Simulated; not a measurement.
# linear Cu chain under tension and compression, part 2 of 3

Wanted: energy, moment and open channels of the linear Cu chain from 12 % compression to 30 % stretch.

DFT PBE, plane waves, PAW; relaxation of a chain's period (the session's first sound run).

So far, conductance of the lead as this run defines it (G₀): step 3 (the chain at a fixed length, period over the relaxed period …) 1.38. Also absolute moment (μB): step 3 0.0449.

**4. At a set period, period over the relaxed period 0.92, k-mesh 1×1×38**

Level of this step: DFT PBE, plane waves, PAW; channels and complex bands of a perfect chain.

The period is set to 0.92 times the relaxed one: shorter bonds widen the bands.

The cell differs from the one that the last finished run ended in (c 2.026 → 2.118 Å).

The input, input.yaml:

```yaml
crystal:
  lattice:
    - [7.5, 0.0, 0.0]
    - [0.0, 7.5, 0.0]
    - [0.0, 0.0, 2.1183318788]
  atoms:
    - { symbol: Cu, position: [0.5, 0.5, 0.0], spin: 0.5 }
magnetization:
  spin_polarized: true
kpoints:
  mp_grid: { grid: [1, 1, 38] }
scf:
  occupations: { method: fermi_dirac, width: 0.05 }
hamiltonian:
  xc: pbe
output:
  transmission:
    e_range: [-2, 2]
    de: 0.035
    kmesh: [1, 1]
    reduced_basis: true
    leads: [[0, 0]]
  stress: true
```

Command:

```
$ dft run input.yaml --threads 4 --pin off --max-ram 8192MiB --backend cpu --events-out ev --progress --plain --runs-dir out
```

Numbers of over 12 decimals in the logs are rounded to 6 here.

The log of the run:

```text
[...]
Crystal: 1 atoms, lattice volume = 119.156 Å³
Basis set: ecut = 420 eV, 2335 PW (Γ)
Bands: 14, of which v1, the nominal top of the filled ones, is band 10 counted from 1 (9 counted from 0)
Symmetry: 16 space group operations
[...]
k-points: 20 of 38
[...]
Starting moments: Σ|m| = 0.5 μB on 1 of 1 site
[...]
--- Transmission ---
  basis      : 497 plane waves across, 3 finite elements along
  points     : 1, standing for a mesh of 1 x 1
[...]
crystal 0  : Cu1, at the sites [0, 0], period 2.1183 Å: whole cells are its period
[...]
filled         : 21.2 meV over the level at which it is neutral
    channels       : 1.000000e0 up, 1.000000e0 down
[...]
[key lines of the parts left out:]
SCF converged after 17 iterations
Magnetization: 0.0608 μB (9.5304 up, 9.4696 down)
Free energy (F): -6623.062615 eV
Fermi energy:    -3.098922 eV
P = ⅓ Tr σ = 1.4508 GPa (14.508 kbar)
```

Wall time 14 s (4 threads of Intel Xeon 6975P-C (Granite Rapids), shared host); peak memory 0.49 GiB; 29 s of CPU time.

At the computed energy nearest the Fermi level there are 1 spin-up and 1 spin-down channels, and the thermal average gives 1.42 G₀.

For the conductance of the lead as this run defines it, step 3 gave 1.38 G₀; this run, with period over the relaxed period 0.92 and k-mesh 1×1×38, gives 1.42 G₀ (+3 %).

**5. At a set period, period over the relaxed period 0.96, k-mesh 1×1×37**

The period is set to 0.96 times the relaxed one: shorter bonds widen the bands.

The cell differs from the one that the last finished run ended in (c 2.118 → 2.210 Å).

input.yaml, as its differences from that of step 4:

```diff
@@ -4,3 +4,3 @@
     - [0.0, 7.5, 0.0]
-    - [0.0, 0.0, 2.1183318788]
+    - [0.0, 0.0, 2.2104332648]
   atoms:
@@ -10,3 +10,3 @@
 kpoints:
-  mp_grid: { grid: [1, 1, 38] }
+  mp_grid: { grid: [1, 1, 37] }
 scf:
```

The log of the run:

```text
[...]
Crystal: 1 atoms, lattice volume = 124.337 Å³
Basis set: ecut = 420 eV, 2463 PW (Γ)
Bands: 14, of which v1, the nominal top of the filled ones, is band 10 counted from 1 (9 counted from 0)
Symmetry: 16 space group operations
[...]
k-points: 19 of 37
[...]
Starting moments: Σ|m| = 0.5 μB on 1 of 1 site
[...]
--- Transmission ---
  basis      : 497 plane waves across, 3 finite elements along
  points     : 1, standing for a mesh of 1 x 1
[...]
crystal 0  : Cu1, at the sites [0, 0], period 2.2104 Å: whole cells are its period
[...]
filled         : 39.9 meV over the level at which it is neutral
    channels       : 1.000000e0 up, 1.000000e0 down
[...]
[key lines of the parts left out:]
SCF converged after 19 iterations
Magnetization: 0.0209 μB (9.5105 up, 9.4895 down)
Free energy (F): -6623.161925 eV
Fermi energy:    -3.185184 eV
P = ⅓ Tr σ = 0.5406 GPa (5.406 kbar)
```

It took 17 s on 4 threads; peak memory 0.49 GiB; 40 s of CPU time.

At the computed energy nearest the Fermi level there are 1 spin-up and 1 spin-down channels, and the thermal average gives 1.16 G₀.

Between step 3 and this run (period over the relaxed period 0.96 and k-mesh 1×1×37) the value for the conductance of the lead as this run defines it moves from 1.38 G₀ to 1.16 G₀ (-16 %).

**6. At a set period, period over the relaxed period 1, k-mesh 1×1×35**

The period is set to 1.0 times the relaxed one, as the point of reference.

input.yaml, as its differences from that of step 5:

```diff
@@ -4,3 +4,3 @@
     - [0.0, 7.5, 0.0]
-    - [0.0, 0.0, 2.2104332648]
+    - [0.0, 0.0, 2.3025346509]
   atoms:
@@ -10,3 +10,3 @@
 kpoints:
-  mp_grid: { grid: [1, 1, 37] }
+  mp_grid: { grid: [1, 1, 35] }
 scf:
```

The log of the run:

```text
[...]
Crystal: 1 atoms, lattice volume = 129.518 Å³
Basis set: ecut = 420 eV, 2527 PW (Γ)
Bands: 14, of which v1, the nominal top of the filled ones, is band 10 counted from 1 (9 counted from 0)
Symmetry: 16 space group operations
[...]
k-points: 18 of 35
[...]
Starting moments: Σ|m| = 0.5 μB on 1 of 1 site
[...]
--- Transmission ---
  basis      : 497 plane waves across, 3 finite elements along
  points     : 1, standing for a mesh of 1 x 1
[...]
crystal 0  : Cu1, at the sites [0, 0], period 2.3025 Å: whole cells are its period
[...]
filled         : 40.0 meV over the level at which it is neutral
    channels       : 1.000000e0 up, 1.000000e0 down
[...]
[key lines of the parts left out:]
SCF converged after 22 iterations
Magnetization: -0.0001 μB (9.5000 up, 9.5000 down)
Free energy (F): -6623.190119 eV
Fermi energy:    -3.291430 eV
P = ⅓ Tr σ = -0.0736 GPa (-0.736 kbar)
```

It took 12 s on 4 threads; peak memory 0.49 GiB; 30 s of CPU time.

The open channels of the lead by energy, zero at the Fermi level:

```csv
energy (eV),spin up,spin down
-2.000,1,1
-1.790,1,1
-1.615,3,3
-1.405,3,3
-1.195,3,3
-0.985,4,4
-0.810,6,6
-0.600,6,6
-0.390,4,4
-0.215,4,4
-0.005,1,1
0.205,1,1
0.415,1,1
0.590,1,1
0.800,1,1
1.010,1,1
1.185,1,1
1.395,1,1
1.605,1,1
1.815,1,1
```

At the computed energy nearest the Fermi level there are 1 spin-up and 1 spin-down channels, and the thermal average gives 1.10 G₀.

For the conductance of the lead as this run defines it, step 3 gave 1.38 G₀; this run, with period over the relaxed period 1 and k-mesh 1×1×35, gives 1.10 G₀ (-20 %).

**7. The chain at a fixed length, period over the relaxed period 1.04, k-mesh 1×1×34**

The period is set to 1.04 times the relaxed one: longer bonds narrow the bands.

The cell differs from the one that the last finished run ended in (c 2.303 → 2.395 Å).

input.yaml, as its differences from that of step 6:

```diff
@@ -4,3 +4,3 @@
     - [0.0, 7.5, 0.0]
-    - [0.0, 0.0, 2.3025346509]
+    - [0.0, 0.0, 2.3946360369]
   atoms:
@@ -10,3 +10,3 @@
 kpoints:
-  mp_grid: { grid: [1, 1, 35] }
+  mp_grid: { grid: [1, 1, 34] }
 scf:
```

The log of the run:

```text
[...]
Crystal: 1 atoms, lattice volume = 134.698 Å³
Basis set: ecut = 420 eV, 2617 PW (Γ)
Bands: 14, of which v1, the nominal top of the filled ones, is band 10 counted from 1 (9 counted from 0)
Symmetry: 16 space group operations
[...]
k-points: 18 of 34
[...]
Starting moments: Σ|m| = 0.5 μB on 1 of 1 site
[...]
--- Transmission ---
  basis      : 497 plane waves across, 3 finite elements along
  points     : 1, standing for a mesh of 1 x 1
[...]
crystal 0  : Cu1, at the sites [0, 0], period 2.3946 Å: whole cells are its period
[...]
filled         : 45.7 meV over the level at which it is neutral
    channels       : 1.000000e0 up, 1.000000e0 down
[...]
[key lines of the parts left out:]
SCF converged after 18 iterations
Magnetization: 0.0000 μB (9.5000 up, 9.5000 down)
Free energy (F): -6623.168534 eV
Fermi energy:    -3.354368 eV
P = ⅓ Tr σ = -0.4688 GPa (-4.688 kbar)
```

Run time: 12 s. Hardware: 4 threads; peak memory 0.49 GiB.

At the computed energy nearest the Fermi level there are 1 spin-up and 1 spin-down channels, and the thermal average gives 1.06 G₀. The change of length costs 0.022 eV a cell and leaves no moment.

Between step 3 and this run (period over the relaxed period 1.04 and k-mesh 1×1×34) the value for the conductance of the lead as this run defines it moves from 1.38 G₀ to 1.06 G₀ (-23 %).

**8. The chain at a fixed length, period over the relaxed period 1.08, k-mesh 1×1×33**

The period is set to 1.08 times the relaxed one: longer bonds narrow the bands.

The cell differs from the one that the last finished run ended in (c 2.395 → 2.487 Å).

input.yaml, as its differences from that of step 7:

```diff
@@ -4,3 +4,3 @@
     - [0.0, 7.5, 0.0]
-    - [0.0, 0.0, 2.3946360369]
+    - [0.0, 0.0, 2.4867374229]
   atoms:
@@ -10,3 +10,3 @@
 kpoints:
-  mp_grid: { grid: [1, 1, 34] }
+  mp_grid: { grid: [1, 1, 33] }
 scf:
```

The log of the run:

```text
[...]
Crystal: 1 atoms, lattice volume = 139.879 Å³
Basis set: ecut = 420 eV, 2729 PW (Γ)
Bands: 14, of which v1, the nominal top of the filled ones, is band 10 counted from 1 (9 counted from 0)
Symmetry: 16 space group operations
[...]
k-points: 17 of 33
[...]
Starting moments: Σ|m| = 0.5 μB on 1 of 1 site
[...]
--- Transmission ---
  basis      : 497 plane waves across, 4 finite elements along
  points     : 1, standing for a mesh of 1 x 1
[...]
crystal 0  : Cu1, at the sites [0, 0], period 2.4867 Å: whole cells are its period
[...]
filled         : 54.3 meV over the level at which it is neutral
    channels       : 1.000000e0 up, 1.000000e0 down
[...]
[key lines of the parts left out:]
SCF converged after 18 iterations
Magnetization: -0.0000 μB (9.5000 up, 9.5000 down)
Free energy (F): -6623.116716 eV
Fermi energy:    -3.393689 eV
P = ⅓ Tr σ = -0.7224 GPa (-7.224 kbar)
```

Elapsed: 15 s, on 4 threads; peak memory 0.55 GiB; 38 s of CPU time.

At the computed energy nearest the Fermi level there are 1 spin-up and 1 spin-down channels, and the thermal average gives 1.03 G₀. The change of length costs 0.073 eV a cell and leaves no moment.

For the conductance of the lead as this run defines it, step 3 gave 1.38 G₀; this run, with period over the relaxed period 1.08 and k-mesh 1×1×33, gives 1.03 G₀ (-26 %).

**9. At a set period, period over the relaxed period 1.13, k-mesh 1×1×31**

The period is set to 1.13 times the relaxed one: longer bonds narrow the bands.

The cell differs from the one that the last finished run ended in (c 2.487 → 2.602 Å).

input.yaml, as its differences from that of step 8:

```diff
@@ -4,3 +4,3 @@
     - [0.0, 7.5, 0.0]
-    - [0.0, 0.0, 2.4867374229]
+    - [0.0, 0.0, 2.6018641555]
   atoms:
@@ -10,3 +10,3 @@
 kpoints:
-  mp_grid: { grid: [1, 1, 33] }
+  mp_grid: { grid: [1, 1, 31] }
 scf:
```

The log of the run:

```text
[...]
Crystal: 1 atoms, lattice volume = 146.355 Å³
Basis set: ecut = 420 eV, 2873 PW (Γ)
Bands: 14, of which v1, the nominal top of the filled ones, is band 10 counted from 1 (9 counted from 0)
Symmetry: 16 space group operations
[...]
k-points: 16 of 31
[...]
Starting moments: Σ|m| = 0.5 μB on 1 of 1 site
[...]
--- Transmission ---
  basis      : 497 plane waves across, 4 finite elements along
  points     : 1, standing for a mesh of 1 x 1
[...]
crystal 0  : Cu1, at the sites [0, 0], period 2.6019 Å: whole cells are its period
[...]
filled         : 47.6 meV over the level at which it is neutral
    channels       : 1.000000e0 up, 1.000000e0 down
[...]
[key lines of the parts left out:]
SCF converged after 18 iterations
Magnetization: 0.0000 μB (9.5000 up, 9.5000 down)
Free energy (F): -6623.025311 eV
Fermi energy:    -3.472045 eV
P = ⅓ Tr σ = -0.9059 GPa (-9.059 kbar)
```

Run time: 13 s. Hardware: 4 threads; peak memory 0.54 GiB; 34 s of CPU time.

The open channels of the lead by energy, zero at the Fermi level:

```csv
energy (eV),spin up,spin down
-2.00,1,1
-1.90,1,1
-1.79,1,1
-1.69,1,1
-1.58,1,1
-1.48,1,1
-1.37,1,1
-1.23,1,1
-1.12,1,1
-1.02,3,3
-0.92,3,3
-0.81,3,3
-0.70,3,3
-0.60,4,4
-0.49,6,6
-0.39,6,6
-0.28,4,4
-0.18,4,4
-0.07,1,1
-0.01,1,1
0.07,1,1
0.17,1,1
0.28,1,1
0.38,1,1
0.48,1,1
0.59,1,1
0.69,1,1
0.80,1,1
0.91,1,1
1.01,1,1
1.11,1,1
1.22,1,1
1.36,1,1
1.47,1,1
1.57,1,1
1.68,1,1
1.78,1,1
1.89,1,1
1.99,1,1
```

At the computed energy nearest the Fermi level there are 1 spin-up and 1 spin-down channels, and the thermal average gives 1.02 G₀. The change of length costs 0.165 eV a cell and leaves no moment.

Between step 3 and this run (period over the relaxed period 1.13 and k-mesh 1×1×31) the value for the conductance of the lead as this run defines it moves from 1.38 G₀ to 1.02 G₀ (-26 %).

**10. At a set period, period over the relaxed period 1.2, k-mesh 1×1×29**

The period is set to 1.2 times the relaxed one: longer bonds narrow the bands.

The cell differs from the one that the last finished run ended in (c 2.602 → 2.763 Å).

input.yaml, as its differences from that of step 9:

```diff
@@ -4,3 +4,3 @@
     - [0.0, 7.5, 0.0]
-    - [0.0, 0.0, 2.6018641555]
+    - [0.0, 0.0, 2.763041581]
   atoms:
@@ -10,3 +10,3 @@
 kpoints:
-  mp_grid: { grid: [1, 1, 31] }
+  mp_grid: { grid: [1, 1, 29] }
 scf:
```

The log of the run:

```text
[...]
Crystal: 1 atoms, lattice volume = 155.421 Å³
Basis set: ecut = 420 eV, 3089 PW (Γ)
Bands: 14, of which v1, the nominal top of the filled ones, is band 10 counted from 1 (9 counted from 0)
Symmetry: 16 space group operations
[...]
k-points: 15 of 29
[...]
Starting moments: Σ|m| = 0.5 μB on 1 of 1 site
[...]
--- Transmission ---
  basis      : 497 plane waves across, 4 finite elements along
  points     : 1, standing for a mesh of 1 x 1
[...]
crystal 0  : Cu1, at the sites [0, 0], period 2.7630 Å: whole cells are its period
[...]
filled         : 52.0 meV over the level at which it is neutral
    channels       : 1.000000e0 up, 1.000000e0 down
[...]
[key lines of the parts left out:]
SCF converged after 18 iterations
Magnetization: 0.0000 μB (9.5000 up, 9.5000 down)
Free energy (F): -6622.873644 eV
Fermi energy:    -3.516925 eV
P = ⅓ Tr σ = -1.0033 GPa (-10.033 kbar)
```

Wall time 12 s (4 threads); peak memory 0.51 GiB.

At the computed energy nearest the Fermi level there are 1 spin-up and 1 spin-down channels, and the thermal average gives 1.01 G₀. The change of length costs 0.316 eV a cell and leaves no moment.

Between step 3 and this run (period over the relaxed period 1.2 and k-mesh 1×1×29) the value for the conductance of the lead as this run defines it moves from 1.38 G₀ to 1.01 G₀ (-27 %).

(Part 2 of 3 ends here.)

[Logs are printed without paths, hosts, clocks, repeated set-up lines and the standing remarks that a program may print on its own settings, such as how far it seeks lower states.]

[Hosts, paths, dates, database ids (printed as entryN), source tags and the programs' standing remarks are cut or masked in the printed files.]
